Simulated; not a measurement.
# How much does H in Mo(100), 2x2 scatter?, part 3 of 3

Wanted: the reflection from a plane of defects, H in Mo(100), 2x2, and the resistivity it implies.

unnamed code; plane-wave DFT, PBE, PAW files; ballistic transport by layer matching (Landauer), zero bias; PAW set soft_1 (the session's first sound run).

So far, resistivity per at.% scaled from this dense plane, with the factor 3/4 for isotropic scattering (µΩ cm): step 3 (resistance at ideal sites) 0.606.

### Step 5. Transmission after relaxation, relaxed yes

The transmission is solved again on the relaxed atoms.

This step: plane-wave DFT, PBE, PAW files; ballistic transport by layer matching (Landauer), zero bias; PAW set soft_1.

input.yaml

```yaml
crystal:
  lattice:
    - [6.294, 0.0, 0.0]
    - [0.0, 6.294, 0.0]
    - [0.0, 0.0, 28.323]
  atoms:
    - { symbol: Mo, position: [0.0, 0.0, 0.0277777778] }
    - { symbol: Mo, position: [0.0, 0.5, 0.0277777778] }
    - { symbol: Mo, position: [0.5, 0.0, 0.0277777778] }
    - { symbol: Mo, position: [0.5, 0.5, 0.0277777778] }
    - { symbol: Mo, position: [0.25, 0.25, 0.0833333333] }
    - { symbol: Mo, position: [0.25, 0.75, 0.0833333333] }
    - { symbol: Mo, position: [0.75, 0.25, 0.0833333333] }
    - { symbol: Mo, position: [0.75, 0.75, 0.0833333333] }
    - { symbol: Mo, position: [0.0, 0.0, 0.1388888889] }
    - { symbol: Mo, position: [0.0, 0.5, 0.1388888889] }
    - { symbol: Mo, position: [0.5, 0.0, 0.1388888889] }
    - { symbol: Mo, position: [0.5, 0.5, 0.1388888889] }
    - { symbol: Mo, position: [0.25, 0.25, 0.1944444444] }
    - { symbol: Mo, position: [0.25, 0.75, 0.1944444444] }
    - { symbol: Mo, position: [0.75, 0.25, 0.1944444444] }
    - { symbol: Mo, position: [0.75, 0.75, 0.1944444444] }
    - { symbol: Mo, position: [0.0, 0.0, 0.25] }
    - { symbol: Mo, position: [0.0, 0.5, 0.25] }
    - { symbol: Mo, position: [0.5, 0.0, 0.25] }
    - { symbol: Mo, position: [0.5, 0.5, 0.25] }
    - { symbol: Mo, position: [0.2497833523, 0.2497833523, 0.3050956657] }
    - { symbol: Mo, position: [0.2497833523, 0.7502166477, 0.3050956657] }
    - { symbol: Mo, position: [0.7502166477, 0.2497833523, 0.3050956657] }
    - { symbol: Mo, position: [0.7502166477, 0.7502166477, 0.3050956657] }
    - { symbol: Mo, position: [0.0, 0.0, 0.3607402713] }
    - { symbol: Mo, position: [0.0, 0.5, 0.3605357487] }
    - { symbol: Mo, position: [0.5, 0.0, 0.3605357487] }
    - { symbol: Mo, position: [0.5, 0.5, 0.3597059451] }
    - { symbol: Mo, position: [0.2485913346, 0.2485913346, 0.4157268273] }
    - { symbol: Mo, position: [0.2485913346, 0.7514086654, 0.4157268273] }
    - { symbol: Mo, position: [0.7514086654, 0.2485913346, 0.4157268273] }
    - { symbol: Mo, position: [0.7514086654, 0.7514086654, 0.4157268273] }
    - { symbol: Mo, position: [0.0, 0.0, 0.4720610659] }
    - { symbol: Mo, position: [0.0, 0.5, 0.471626545] }
    - { symbol: Mo, position: [0.5, 0.0, 0.471626545] }
    - { symbol: Mo, position: [0.5, 0.5, 0.4660004464] }
    - { symbol: Mo, position: [0.2494896985, 0.2494896985, 0.5276084988] }
    - { symbol: Mo, position: [0.2494896985, 0.7505103015, 0.5276084988] }
    - { symbol: Mo, position: [0.7505103015, 0.2494896985, 0.5276084988] }
    - { symbol: Mo, position: [0.7505103015, 0.7505103015, 0.5276084988] }
    - { symbol: Mo, position: [0.0, 0.0, 0.5831937593] }
    - { symbol: Mo, position: [0.0, 0.5, 0.5836171126] }
    - { symbol: Mo, position: [0.5, 0.0, 0.5836171126] }
    - { symbol: Mo, position: [0.5, 0.5, 0.5892211497] }
    - { symbol: Mo, position: [0.2486086785, 0.2486086785, 0.6394873668] }
    - { symbol: Mo, position: [0.2486086785, 0.7513913215, 0.6394873668] }
    - { symbol: Mo, position: [0.7513913215, 0.2486086785, 0.6394873668] }
    - { symbol: Mo, position: [0.7513913215, 0.7513913215, 0.6394873668] }
    - { symbol: Mo, position: [0.0, 0.0, 0.6945624074] }
    - { symbol: Mo, position: [0.0, 0.5, 0.6947502195] }
    - { symbol: Mo, position: [0.5, 0.0, 0.6947502195] }
    - { symbol: Mo, position: [0.5, 0.5, 0.6955661888] }
    - { symbol: H, position: [0.5, 0.5, 0.5276077504] }
    - { symbol: Mo, position: [0.25, 0.25, 0.75] }
    - { symbol: Mo, position: [0.25, 0.75, 0.75] }
    - { symbol: Mo, position: [0.75, 0.25, 0.75] }
    - { symbol: Mo, position: [0.75, 0.75, 0.75] }
    - { symbol: Mo, position: [0.0, 0.0, 0.8055555556] }
    - { symbol: Mo, position: [0.0, 0.5, 0.8055555556] }
    - { symbol: Mo, position: [0.5, 0.0, 0.8055555556] }
    - { symbol: Mo, position: [0.5, 0.5, 0.8055555556] }
    - { symbol: Mo, position: [0.25, 0.25, 0.8611111111] }
    - { symbol: Mo, position: [0.25, 0.75, 0.8611111111] }
    - { symbol: Mo, position: [0.75, 0.25, 0.8611111111] }
    - { symbol: Mo, position: [0.75, 0.75, 0.8611111111] }
    - { symbol: Mo, position: [0.0, 0.0, 0.9166666667] }
    - { symbol: Mo, position: [0.0, 0.5, 0.9166666667] }
    - { symbol: Mo, position: [0.5, 0.0, 0.9166666667] }
    - { symbol: Mo, position: [0.5, 0.5, 0.9166666667] }
    - { symbol: Mo, position: [0.25, 0.25, 0.9722222222] }
    - { symbol: Mo, position: [0.25, 0.75, 0.9722222222] }
    - { symbol: Mo, position: [0.75, 0.25, 0.9722222222] }
    - { symbol: Mo, position: [0.75, 0.75, 0.9722222222] }
kpoints:
  mp_grid: { grid: [4, 4, 1] }
hamiltonian:
  xc: pbe
  pseudopotentials: { kind: paw, paw: { folder: soft_1 } }
scf:
  occupations: { method: fermi_dirac, width: 0.1 }
output:
  transmission: { leads: [[0, 4]], kmesh: [8, 8], e_range: [-0.05, 0.05], de: 0.05 }
  write_potential: true
  write_density: true
  volumetric_format: npy
```

Started as:

```console
$ dft run input.yaml --threads 4 --pin off --max-ram 15360MiB --backend cpu --events-out ev --progress --plain --runs-dir out
```

Numbers of over 12 decimals in the logs are rounded to 6 here.

The program printed:

```text
[...]
Crystal: 73 atoms, lattice volume = 1122.000 Å³
Basis set: ecut = 420 eV, 21955 PW (Γ)
Bands: 606, of which v1, the nominal top of the filled ones, is band 505 counted from 1 (504 counted from 0)
Symmetry: 8 space group operations
[...]
k-points: 6 of 16
[...]
SCF iter   1: F=—  HF=-356896.151893 eV  |F-HF|=—  |Δ(HF+E_count)|=         —  Δρ=1.06e-1  dr2=1.30e2  ethr=3.10e-3  ⟨swp⟩=4.3  Hψ=13180  notcnv=0
[...]
SCF iter   9: F=-356851.411011 eV  HF=-356851.411011 eV  |F-HF|=1.05e-9  |Δ(HF+E_count)|=  5.82e-10  Δρ=2.77e-7  dr2=1.49e-9  ethr=9.91e-12  ⟨swp⟩=6.3  Hψ=7807  notcnv=0
SCF 1 converged in 9 iterations: F = -356851.411011 eV  dr2 = 1.49e-9
[...]
transmission: 86 of 840 steps passed
transmission: 168 of 840 steps passed
[...]
transmission: 840 of 840 steps passed
SCF converged after 9 iterations
Free energy (F): -356851.411011 eV
[...]
Internal energy: -356849.759580 eV  (E = F + TS)
E sigma→0 (E₀):  -356850.585296 eV
Entropy (-TS):   -1.651430 eV (-22.622 meV/atom)
Fermi energy:    21.136237 eV
[...]
--- Band table (eV; the first three rows and the last of 6) ---
  k-point 0: bands = [... 501 lower, 20.9435, 20.9808, 20.9808, 20.9953, 20.9953, 21.0113, 21.0148, 21.5096, ... 97 higher]
  k-point 1: bands = [... 501 lower, 21.0780, 21.1031, 21.1227, 21.1394, 21.1701, 21.1727, 21.1755, 21.1879, ... 97 higher]
  k-point 2: bands = [... 501 lower, 21.0396, 21.0669, 21.0692, 21.1949, 21.2106, 21.2405, 21.3406, 21.3480, ... 97 higher]
  k-point 5: bands = [... 501 lower, 20.4011, 20.4036, 20.4036, 21.4564, 21.4564, 21.4796, 21.4902, 21.9924, ... 97 higher]
--- Transmission ---
  basis      : 349 plane waves across, 56 finite elements along
  points     : 15, standing for a mesh of 8 x 8
[...]
channels       : 6.593750e0 a spin
[...]
slowest decay  : 0.0399 /Å at (0.5000, 0.3750)
  junction   : crystal 0 to crystal 0, 0.88 to 27.63 Å
    transmission   : 5.995390e0 a spin
[...]
```

Run time: 3.7 min. Hardware: 4 threads of Intel Xeon Platinum 8559C (Emerald Rapids), shared host; peak memory 8.7 GiB.

This step gave:

```
free energy                                   : -356851.4110 eV
energy at zero smearing                       : -356850.5853 eV
transmission per spin nearest the Fermi level : 5.995
step of the lead's potential                  : 3 meV
```

Per spin. Transmission, zone mean against energy, zero at the Fermi level:

| energy (eV) | transmission, zone mean |
| --- | --- |
| -0.0500 | 6.06 |
| 0.0000 | 6.00 |
| 0.0500 | 5.90 |

Transmission over k1 and k2. At 0.0000 eV from the Fermi level.

Ten even steps from '0' (0.0) to '9' (13.1):
```
00134310
11389831
23899983
24999994
23899983
11389831
00134310
00122210
```
Columns: k1 (b1) from -0.5 to 0.375; rows upwards: k2 (b2) from -0.5 to 0.375.

Over the solved energies the transmission per spin lies between 5.90 and 6.06, out of 6.59 channels of the lead on average (up to 6.66).

### Step 6. Resistance after relaxation

This step: plane-wave DFT, PBE, PAW files; ballistic transport by layer matching (Landauer), zero bias; area resistance of the defect plane and resistivity an atomic per cent; PAW set soft_1.

This step gave:

```
area resistance                                                                                 : 0.07875 fΩ m²
T over the leads' mean channel count                                                            : 0.9078
resistivity per at.% scaled from this dense plane, with the factor 3/4 for isotropic scattering : 1.501 µΩ cm
```

Averaged over the energies near the Fermi level, 90.8 % of the channels pass, which makes 0.0787 fΩ m², against 0.0318 on ideal sites.

### Step 7. What came out

```
share of channels that pass, rigid                                : 0.961
area resistance, rigid                                            : 0.0318 fΩ m²
resistivity per at.% from the area resistance, times 3/4, rigid   : 0.606 µΩ cm
share of channels that pass, relaxed                              : 0.908
area resistance, relaxed                                          : 0.0787 fΩ m²
resistivity per at.% from the area resistance, times 3/4, relaxed : 1.50 µΩ cm
```

**Reading.** The plane of defects adds 0.079 fΩ m². Scaled to one atomic per cent that is 2.0 µΩ cm as it stands and 1.5 with the factor 3/4 for isotropic scattering on a spherical Fermi surface. These are rough estimates of the dilute value, not bounds. One H in each 2x2 cell reflects 9.2 % of the lead's channels. The relaxed cell differs by 148 % in resistance; between the two runs the lead's own channel count goes from 6.59 to 6.59, so the change comes from the moved atoms. The defects form a dense periodic sheet that scatters coherently, unlike a dilute random alloy. T and N are means over the solved energies nearest the Fermi level.

[Logs are printed without paths, hosts, clocks, repeated set-up lines and the standing remarks that a program may print on its own settings, such as how far it seeks lower states.]

[Hosts, paths, dates, database ids (printed as entryN), source tags and the programs' standing remarks are cut or masked in the printed files.]
